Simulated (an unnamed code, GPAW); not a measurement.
# A Ag chain with two Mg atoms in line: relaxation, then transmission at several levels, part 3 of 4

How well does a Ag chain with two Mg atoms in line conduct once its atoms have relaxed, and how much do cheaper levels lose?

GPAW 26.7.0 and the unnamed code; unnamed-code plane waves; relaxation of the junction with the lead ends held; PAW set soft_1 (the session's first sound run).

So far, transmission at the Fermi level (one spin): step 3 (plane-wave reference (PBE)) 0.961. Also open channels of the lead at the Fermi level (one spin): step 3 1.

### 4. GPAW, dzp

The script solves lead and junction separately, takes H and S in the orbital basis, and joins semi-infinite leads through their self-energies; the dzp basis is the working standard.

This step: GPAW LCAO, PAW setups; Landauer transmission from Green's functions with principal layers (ASE), zero bias (GPAW 26.7.0).

File run.py:

```python
import json
import numpy as np
from ase import Atoms
from ase.transport.calculators import TransportCalculator
from gpaw import GPAW, FermiDirac
from gpaw.lcao.tools import get_lcao_hamiltonian
from scipy.linalg import eigh

# The junction with lead layers at both ends, along the third cell vector
device = Atoms(
    ['Ag', 'Ag', 'Ag', 'Ag', 'Ag', 'Ag', 'Ag', 'Mg', 'Mg', 'Ag', 'Ag', 'Ag', 'Ag', 'Ag', 'Ag', 'Ag'],
    positions=[
        [4.50000, 4.50000, 1.33000],
        [4.50000, 4.50000, 3.99000],
        [4.50000, 4.50000, 6.65000],
        [4.50000, 4.50000, 9.31000],
        [4.50000, 4.50000, 11.97000],
        [4.11865, 4.37458, 14.63559],
        [4.58290, 4.51513, 17.32277],
        [4.50662, 4.48711, 19.96244],
        [4.48608, 4.49479, 23.11528],
        [4.44552, 4.51935, 25.75350],
        [4.71874, 4.38913, 28.46883],
        [4.50000, 4.50000, 31.15840],
        [4.50000, 4.50000, 33.81840],
        [4.50000, 4.50000, 36.47840],
        [4.50000, 4.50000, 39.13840],
        [4.50000, 4.50000, 41.79840]],
    cell=[[9.0, 0.0, 0.0], [0.0, 9.0, 0.0], [0.0, 0.0, 43.1284]],
    pbc=True)

# One principal layer of the lead: the first 4 atoms of the device
lead = Atoms(
    ['Ag', 'Ag', 'Ag', 'Ag'],
    positions=[
        [4.50000, 4.50000, 1.33000],
        [4.50000, 4.50000, 3.99000],
        [4.50000, 4.50000, 6.65000],
        [4.50000, 4.50000, 9.31000]],
    cell=[[9.0, 0.0, 0.0], [0.0, 9.0, 0.0], [0.0, 0.0, 10.64]],
    pbc=True)

settings = dict(mode='lcao', basis='dzp', xc='PBE', h=0.2,
                occupations=FermiDirac(0.1), maxiter=250,
                mixer=dict(beta=0.1, nmaxold=8, weight=100.0),
                convergence=dict(density=0.0001))
energies = np.arange(-2, 2 + 1e-9, 0.025)
eta = 0.0001
n1, n2 = 1, 1
# k and -k transmit alike, so half of the mesh across the current serves
mesh = [(i, j) for i in range(n1) for j in range(n2) if (i, j) <= (-i % n1, -j % n2)]
weights = np.array([1 if (i, j) == (-i % n1, -j % n2) else 2 for i, j in mesh]) / (n1 * n2)


def ground_state(atoms, size, txt):
    atoms.calc = GPAW(kpts={'size': size, 'gamma': True}, symmetry={'tolerance': 1e-3}, txt=txt, **settings)
    atoms.get_potential_energy()
    return atoms.calc.get_fermi_level()


def blocks(atoms, fermi, points, nz, cells):
    """H - E_F S and S between cell 0 and the cells above it, at each point across the current."""
    kz = np.arange(nz) / nz
    calc = atoms.calc.fixed_density(kpts=[(*k, z) for k in points for z in kz], symmetry='off', txt=None)
    H, S = get_lcao_hamiltonian(calc)
    H = (H - fermi * S).reshape(len(H), len(points), nz, *S.shape[1:])
    S = S.reshape(H.shape[1:])
    phases = [np.exp(-2j * np.pi * kz * R) / nz for R in cells]
    return [(np.einsum('skzij,z->ksij', H, p), np.einsum('kzij,z->kij', S, p)) for p in phases]


def pair(a, b):
    return np.block([[a, b], [b.T.conj(), a]])


def count_channels(h, s, cells, nk=240):
    """Half the number of times that the lead's bands cross each energy, unfolded to its shortest repeat."""
    b = len(h) // cells
    bands = []
    for k in (np.arange(nk + 1) + 0.5) / nk:
        hk, sk = h[:b, :b].copy(), s[:b, :b].copy()
        for R in range(1, cells):
            phase, block = np.exp(2j * np.pi * k * R), slice(R * b, (R + 1) * b)
            hk += h[:b, block] * phase + (h[:b, block] * phase).T.conj()
            sk += s[:b, block] * phase + (s[:b, block] * phase).T.conj()
        w, u = eigh(sk)
        x = u[:, w > 1e-5] / w[w > 1e-5]**0.5  # drop near-dependent combinations
        bands.append(np.r_[eigh(x.T.conj() @ hk @ x, eigvals_only=True), [1e9] * (w <= 1e-5).sum()])
    below = np.array(bands)[:, :, None] < energies
    return (below[1:] != below[:-1]).sum((0, 1)) / 2


fermi_lead = ground_state(lead, (1, 1, 11), 'lead.txt')
fermi_device = ground_state(device, (1, 1, 2), 'device.txt')
T, channels, eigen, tail, misfit, shifts = [], [], [], 0.0, 0.0, []
for first in range(0, len(mesh), 434):
    points = [(i / n1, j / n2) for i, j in mesh[first:first + 434]]
    (H0k, S0k), (H1k, S1k), (H2k, _) = blocks(lead, fermi_lead, points, 5, range(3))
    [(Hk, Sk)] = blocks(device, fermi_device, points, 2, [0])
    tail = max(tail, abs(H2k).max())
    for H0, S0, H1, S1, H, S in zip(H0k, S0k, H1k, S1k, Hk, Sk):
        n = len(S0)
        # Shift the lead onto the potential of the device's first layer
        shift = ((H[:, 0, 0] - H0[:, 0, 0]) / S0[0, 0]).real.mean()
        shifts.append(shift)
        misfit = max(misfit, abs(H[:, :n, :n] - H0 - shift * S0).max())
        Tk, Ck, Ek = [], [], []
        for s in range(len(H)):
            t = s % len(H0)  # a lead without moments serves both spins
            h1, s1 = pair(H0[t] + shift * S0, H1[t] + shift * S1), pair(S0, S1)
            leads = dict(h1=h1, s1=s1, energies=energies, eta=eta, eta1=eta, eta2=eta)
            calc = TransportCalculator(h=H[s], s=S, eigenchannels=3, **leads)
            Tk.append(calc.get_transmission())
            Ek.append(np.sort(calc.eigenchannels_ne, axis=0)[::-1])
            Ck.append(count_channels(h1, s1, 8))
        T.append(Tk)
        channels.append(Ck)
        eigen.append(Ek)
T, channels = np.array(T), np.array(channels)
mean, open_channels = np.einsum('kse,k->se', T, weights), np.einsum('kse,k->se', channels, weights)

print(f'basis functions: device {len(S)}, principal layer {n}')
print(f'Fermi level: lead {fermi_lead:.4f} eV, device {fermi_device:.4f} eV; lead shifted by {np.mean(shifts):.4f} eV')
print(f'largest coupling past the next layer {tail:.2e} eV, largest misfit of the first layer {misfit:.3f} eV')
print('  E-E_F (eV)   ' + 'T (one spin)  channels')
for e, t, c in zip(energies, mean.T, open_channels.T):
    print(f'{e:10.3f}  ', *[f'{x:11.4e}' for x in t], *[f'{x:9.4f}' for x in c])

kT = 8.617333e-5 * 300
fine = np.linspace(energies[0], energies[-1], 4001)
both = np.exp(np.interp(fine, energies, np.log(np.maximum(mean.sum(0) * 2 / len(mean), 1e-30))))
fermi = lambda mu: 1 / (1 + np.exp(np.clip((fine - mu) / kT, -200, 200)))
slope = fermi(0) * (1 - fermi(0)) / kT
G = np.trapezoid(both * slope, fine) / 2
seebeck = -np.trapezoid(both * slope * fine, fine) / (2 * G * 300) * 1e6
print(f'conductance at 300 K: {G:.5g} G0 a cell; thermopower {seebeck:.4g} uV/K')
bias = [0.1, 0.2, 0.5, 1.0, 1.5, 2.0]
current = [38.74 * np.trapezoid(both * (fermi(V / 2) - fermi(-V / 2)), fine) for V in bias]
for V, I in zip(bias, current):
    print(f'current from the zero-bias T(E) at {V} V: {I:.5g} uA')
zero = abs(energies).argmin()
json.dump(dict(energies=energies.tolist(), T=mean.tolist(), channels=open_channels.tolist(), G=G, seebeck=seebeck,
               bias=bias, current=current, tail=tail, misfit=misfit, shift=np.mean(shifts), n_device=len(S), n_lead=n,
               fermi=[fermi_lead, fermi_device], energy=device.get_potential_energy(),
               moments=device.get_magnetic_moments().tolist(), mesh=mesh, weights=weights.tolist(),
               T_k=T[:, :, zero].tolist(), eigen=np.array(eigen[0]).tolist()), open('result.json', 'w'))
```

Started as:

```console
OMP_NUM_THREADS=1 OPENBLAS_NUM_THREADS=1 python run.py
```

Numbers of over 12 decimals in the logs are rounded to 6 here.

What it wrote:

```text
basis functions: device 416, principal layer 108
Fermi level: lead -3.7843 eV, device -3.4912 eV; lead shifted by -0.0071 eV
largest coupling past the next layer 3.56e-05 eV, largest misfit of the first layer 0.028 eV
  E-E_F (eV)   T (one spin)  [channel counts left out]
    -2.000    2.6360e-03
    -1.975    1.8769e-03
    -1.950    1.3172e-03
    -1.925    9.0838e-04
    -1.900    6.1291e-04
    -1.875    4.0155e-04
    -1.850    2.5124e-04
    -1.825    1.4340e-04
    -1.800    6.1234e-05
    -1.775    1.3109e-06
    -1.750    5.1337e-07
    -1.725    1.5409e-07
    -1.700   -4.0454e-09
    -1.675   -6.4528e-08
    -1.650   -8.5531e-08
    -1.625   -1.8463e-07
[...]
1.825    7.6003e-01
     1.850    7.6031e-01
     1.875    7.6060e-01
     1.900    7.6089e-01
     1.925    7.6116e-01
     1.950    7.6141e-01
     1.975    7.6162e-01
     2.000    7.6178e-01
conductance at 300 K: 0.95685 G0 a cell; thermopower 1.009 uV/K
current from the zero-bias T(E) at 0.1 V: 7.4123 uA
current from the zero-bias T(E) at 0.2 V: 14.816 uA
current from the zero-bias T(E) at 0.5 V: 36.901 uA
current from the zero-bias T(E) at 1.0 V: 73.037 uA
current from the zero-bias T(E) at 1.5 V: 108.27 uA
current from the zero-bias T(E) at 2.0 V: 142.5 uA
```

Numbers from this step:

- conductance: 0.9569 G₀
- largest coupling past the next principal layer: 3.56e-5 eV
- largest misfit of the first principal layer: 0.02770 eV
- shift that aligns the lead: -0.007089 eV
- basis functions of the junction: 416
- basis functions of a principal layer: 108
- transmission at the Fermi level (one spin): 0.9574

One spin. Table of transmission, zone mean by energy, zero at the Fermi level:

```tsv
energy (eV)	transmission, zone mean
-2.000	0.00264
-1.800	6.1e-5
-1.600	0
-1.400	2.7e-9
-1.200	2.4e-9
-1.000	0.987
-0.800	0.995
-0.700	0.997
-0.600	0.996
-0.400	0.987
-0.200	0.976
0.000	0.957
0.200	0.922
0.400	0.874
0.600	0.828
0.800	0.792
1.000	0.769
1.200	0.754
1.400	0.737
1.500	0.797
1.600	0.762
1.800	0.760
2.000	0.762
```

Not self-consistent under bias; the bias window is split evenly. Table of current through one cell, from the zero-bias transmission by bias:

```tsv
bias (V)	current through one cell, from the zero-bias transmission (μA)
0.100	7.41
0.200	14.8
0.500	36.9
1.000	73.0
1.500	108
2.000	142
```

Transmission of the three most open eigenchannels against energy, zero at the Fermi level:

```tsv
energy (eV)	channel 1	channel 2	channel 3
-2.000	0.00264	2.7e-7	2.5e-7
-1.800	6.1e-5	6.4e-8	2.4e-8
-1.600	2.4e-11	0	0
-1.400	2.7e-9	0	0
-1.200	2.4e-9	1.0e-12	0
-1.000	0.987	1.4e-10	0
-0.800	0.995	2.3e-9	0
-0.600	0.996	2.6e-9	0
-0.400	0.987	2.6e-9	0
-0.200	0.976	2.6e-9	0
0.000	0.957	2.6e-9	0
0.200	0.922	2.6e-9	0
0.400	0.874	2.5e-9	0
0.600	0.828	2.5e-9	0
0.800	0.792	2.4e-9	0
1.000	0.769	2.3e-9	0
1.200	0.754	2.2e-9	0
1.400	0.737	2.1e-9	0
1.600	0.762	2.0e-9	0
1.800	0.760	1.8e-9	0
2.000	0.762	1.6e-9	0
```

At the Fermi level T is 0.957 against 0.961 in plane waves. Couplings past the next layer reach 3.6e-5 eV, small enough to drop; the matrix elements of the cell's first layer differ from the bulk lead's by up to 0.028 eV. That layer keeps its own values in the calculation, and only beyond it is the lead taken as perfect. The Fermi levels of lead and junction count from different zeros of potential, one for each periodic cell; with both set to zero, the small remaining shift is what aligns them. By hand: G = 0.9569 × 77.48 μS = 74.1 μS, a resistance of 13.5 kΩ; at 0.1 V a linear junction would pass 7.41 μA, and the integral over the bias window gives 7.41 μA.

### 5. GPAW, szp: basis = "szp(dzp)"

One radial function a shell plus polarisation makes the matrices smaller; the question is what that costs.

run.py, as its differences from that of step 4:

```diff
@@ -42,3 +42,3 @@
 
-settings = dict(mode='lcao', basis='dzp', xc='PBE', h=0.2,
+settings = dict(mode='lcao', basis='szp(dzp)', xc='PBE', h=0.2,
                 occupations=FermiDirac(0.1), maxiter=250,
```

What it wrote:

```text
basis functions: device 232, principal layer 60
Fermi level: lead -3.7331 eV, device -3.4635 eV; lead shifted by 0.0075 eV
largest coupling past the next layer 3.56e-05 eV, largest misfit of the first layer 0.040 eV
  E-E_F (eV)   T (one spin)  channels
    -2.000    6.1987e-03    3.0000
    -1.975    4.6244e-03    3.0000
    -1.950    3.3942e-03    3.0000
[...]
1.975    7.7107e-01    1.0000
     2.000    7.7108e-01    1.0000
conductance at 300 K: 0.96235 G0 a cell; thermopower 0.9492 uV/K
current from the zero-bias T(E) at 0.1 V: 7.4549 uA
current from the zero-bias T(E) at 0.2 V: 14.902 uA
current from the zero-bias T(E) at 0.5 V: 37.119 uA
current from the zero-bias T(E) at 1.0 V: 73.492 uA
current from the zero-bias T(E) at 1.5 V: 108.95 uA
current from the zero-bias T(E) at 2.0 V: 143.26 uA
```

This step gave:

* conductance: 0.9623 G₀
* largest misfit of the first principal layer: 0.04007 eV
* shift that aligns the lead: 0.007468 eV
* basis functions of the junction: 232
* basis functions of a principal layer: 60
* transmission at the Fermi level (one spin): 0.9628

The conductance, 0.962 G₀, lies 0.6 % above that of the dzp run.

### 6. GPAW, sz: basis = "sz(dzp)"

One function for each valence shell of the setup, as for a first survey of a large system.

run.py, as its differences from that of step 5:

```diff
@@ -42,3 +42,3 @@
 
-settings = dict(mode='lcao', basis='szp(dzp)', xc='PBE', h=0.2,
+settings = dict(mode='lcao', basis='sz(dzp)', xc='PBE', h=0.2,
                 occupations=FermiDirac(0.1), maxiter=250,
```

What it wrote:

```text
basis functions: device 184, principal layer 48
Fermi level: lead -3.7330 eV, device -3.4848 eV; lead shifted by -0.0025 eV
largest coupling past the next layer 3.59e-05 eV, largest misfit of the first layer 0.029 eV
  E-E_F (eV)   T (one spin)  channels
    -2.000    3.1105e-02    3.0000
    -1.975    2.4183e-02    3.0000
    -1.950    1.9054e-02    3.0000
[...]
1.975    7.7073e-01    1.0000
     2.000    7.7049e-01    1.0000
conductance at 300 K: 0.96858 G0 a cell; thermopower 0.8571 uV/K
current from the zero-bias T(E) at 0.1 V: 7.5032 uA
current from the zero-bias T(E) at 0.2 V: 14.999 uA
current from the zero-bias T(E) at 0.5 V: 37.368 uA
current from the zero-bias T(E) at 1.0 V: 73.995 uA
current from the zero-bias T(E) at 1.5 V: 109.65 uA
current from the zero-bias T(E) at 2.0 V: 144.06 uA
```

Numbers from this step:

```
conductance                                    : 0.9686 G₀
largest coupling past the next principal layer : 3.59e-5 eV
largest misfit of the first principal layer    : 0.02859 eV
shift that aligns the lead                     : -0.002461 eV
basis functions of the junction                : 184
basis functions of a principal layer           : 48
transmission at the Fermi level (one spin)     : 0.9690
```

The conductance, 0.969 G₀, lies 1.2 % above that of the dzp run.

### 7. RPBE in the dzp basis: xc = "RPBE"

Back in the dzp basis, the functional changes from PBE to RPBE, to set the spread between functionals beside that between bases.

run.py, as its differences from that of step 6:

```diff
@@ -42,3 +42,3 @@
 
-settings = dict(mode='lcao', basis='sz(dzp)', xc='PBE', h=0.2,
+settings = dict(mode='lcao', basis='dzp', xc='RPBE', h=0.2,
                 occupations=FermiDirac(0.1), maxiter=250,
```

What it wrote:

```text
basis functions: device 416, principal layer 108
Fermi level: lead -3.6149 eV, device -3.3352 eV; lead shifted by -0.0058 eV
largest coupling past the next layer 3.60e-05 eV, largest misfit of the first layer 0.027 eV
  E-E_F (eV)   T (one spin)  [channel counts left out]
    -2.000    1.0119e-03
    -1.975    6.6900e-04
    -1.950    4.2698e-04
[...]
1.975    7.4512e-01
     2.000    7.4574e-01
conductance at 300 K: 0.94496 G0 a cell; thermopower 1.203 uV/K
current from the zero-bias T(E) at 0.1 V: 7.32 uA
current from the zero-bias T(E) at 0.2 V: 14.63 uA
current from the zero-bias T(E) at 0.5 V: 36.422 uA
current from the zero-bias T(E) at 1.0 V: 72.021 uA
current from the zero-bias T(E) at 1.5 V: 106.73 uA
current from the zero-bias T(E) at 2.0 V: 140.51 uA
```

This step gave:

```
conductance                                    : 0.9450 G₀
largest coupling past the next principal layer : 3.60e-5 eV
largest misfit of the first principal layer    : 0.02701 eV
shift that aligns the lead                     : -0.005767 eV
basis functions of the junction                : 416
basis functions of a principal layer           : 108
transmission at the Fermi level (one spin)     : 0.9455
```

The conductance, 0.945 G₀, lies 1.2 % below that of the dzp run.

### 8. Without the relaxation: geometry = "as built"

The dzp basis with PBE on the structure as first built shows what the relaxation was worth.

run.py, as its differences from that of step 7:

```diff
@@ -17,8 +17,8 @@
         [4.50000, 4.50000, 11.97000],
-        [4.11865, 4.37458, 14.63559],
-        [4.58290, 4.51513, 17.32277],
-        [4.50662, 4.48711, 19.96244],
-        [4.48608, 4.49479, 23.11528],
-        [4.44552, 4.51935, 25.75350],
-        [4.71874, 4.38913, 28.46883],
+        [4.50000, 4.50000, 14.63000],
+        [4.50000, 4.50000, 17.29000],
+        [4.50000, 4.50000, 20.06420],
+        [4.50000, 4.50000, 23.06420],
+        [4.50000, 4.50000, 25.83840],
+        [4.50000, 4.50000, 28.49840],
         [4.50000, 4.50000, 31.15840],
@@ -42,3 +42,3 @@
 
-settings = dict(mode='lcao', basis='dzp', xc='RPBE', h=0.2,
+settings = dict(mode='lcao', basis='dzp', xc='PBE', h=0.2,
                 occupations=FermiDirac(0.1), maxiter=250,
```

What it wrote:

```text
basis functions: device 416, principal layer 108
Fermi level: lead -3.7843 eV, device -3.4939 eV; lead shifted by 0.0003 eV
largest coupling past the next layer 3.56e-05 eV, largest misfit of the first layer 0.032 eV
  E-E_F (eV)   T (one spin)  channels
    -2.000    1.3897e-02    3.0000
    -1.975    1.1904e-02    3.0000
    -1.950    1.0167e-02    3.0000
[...]
1.975    7.0512e-01    1.0000
     2.000    7.0175e-01    1.0000
conductance at 300 K: 0.96394 G0 a cell; thermopower 0.6346 uV/K
current from the zero-bias T(E) at 0.1 V: 7.4677 uA
current from the zero-bias T(E) at 0.2 V: 14.93 uA
current from the zero-bias T(E) at 0.5 V: 37.243 uA
current from the zero-bias T(E) at 1.0 V: 74.043 uA
current from the zero-bias T(E) at 1.5 V: 110.32 uA
current from the zero-bias T(E) at 2.0 V: 145.75 uA
```

This step gave:

- conductance: 0.9639 G₀
- largest coupling past the next principal layer: 3.56e-5 eV
- largest misfit of the first principal layer: 0.03187 eV
- shift that aligns the lead: 3.03e-4 eV
- transmission at the Fermi level (one spin): 0.9642

One spin. The transmission, zone mean by energy, zero at the Fermi level:

energy (eV), transmission, zone mean and a bar:
```
   -2.000      0.014 
   -1.900      0.007 
   -1.800      0.003 
   -1.700      0.001 
   -1.600      0.000 
   -1.500      0.000 
   -1.400      0.000 
   -1.300      0.000 
   -1.200      0.000 
   -1.100      0.000 
   -1.000      0.992 ##############################
   -0.900      0.995 ##############################
   -0.800      0.996 ##############################
   -0.700      0.995 ##############################
   -0.600      0.993 ##############################
   -0.500      0.989 ##############################
   -0.400      0.984 ##############################
   -0.300      0.980 ##############################
   -0.200      0.976 #############################
   -0.100      0.971 #############################
    0.000      0.964 #############################
    0.100      0.955 #############################
    0.200      0.942 ############################
    0.300      0.928 ############################
    0.400      0.913 ###########################
    0.500      0.897 ###########################
    0.600      0.883 ###########################
    0.700      0.869 ##########################
    0.800      0.857 ##########################
    0.900      0.844 #########################
    1.000      0.832 #########################
    1.100      0.819 #########################
    1.200      0.806 ########################
    1.300      0.793 ########################
    1.400      0.780 ########################
    1.500      0.767 #######################
    1.600      0.754 #######################
    1.700      0.741 ######################
    1.800      0.728 ######################
    1.900      0.715 ######################
    2.000      0.702 #####################
```

The conductance, 0.964 G₀, lies 0.7 % above that of the dzp run.

### 9. Cost and result by level

Times are wall times on the hardware named with each run. The series side by side:

```tsv
no.	run	conductance (G₀)	time	memory (GiB)
1	pw PBE	0.9602	95 s	5.1
2	dzp	0.9569	-	-
3	szp	0.9623	-	-
4	sz	0.9686	-	-
5	dzp RPBE	0.9450	-	-
6	asbuilt	0.9639	-	-
```

[end of part 3 of 4]

[Logs are printed without paths, hosts, clocks, repeated set-up lines and the standing remarks that a program may print on its own settings, such as how far it seeks lower states.]

[Hosts, paths, dates, database ids (printed as entryN), source tags and the programs' standing remarks are cut or masked in the printed files.]
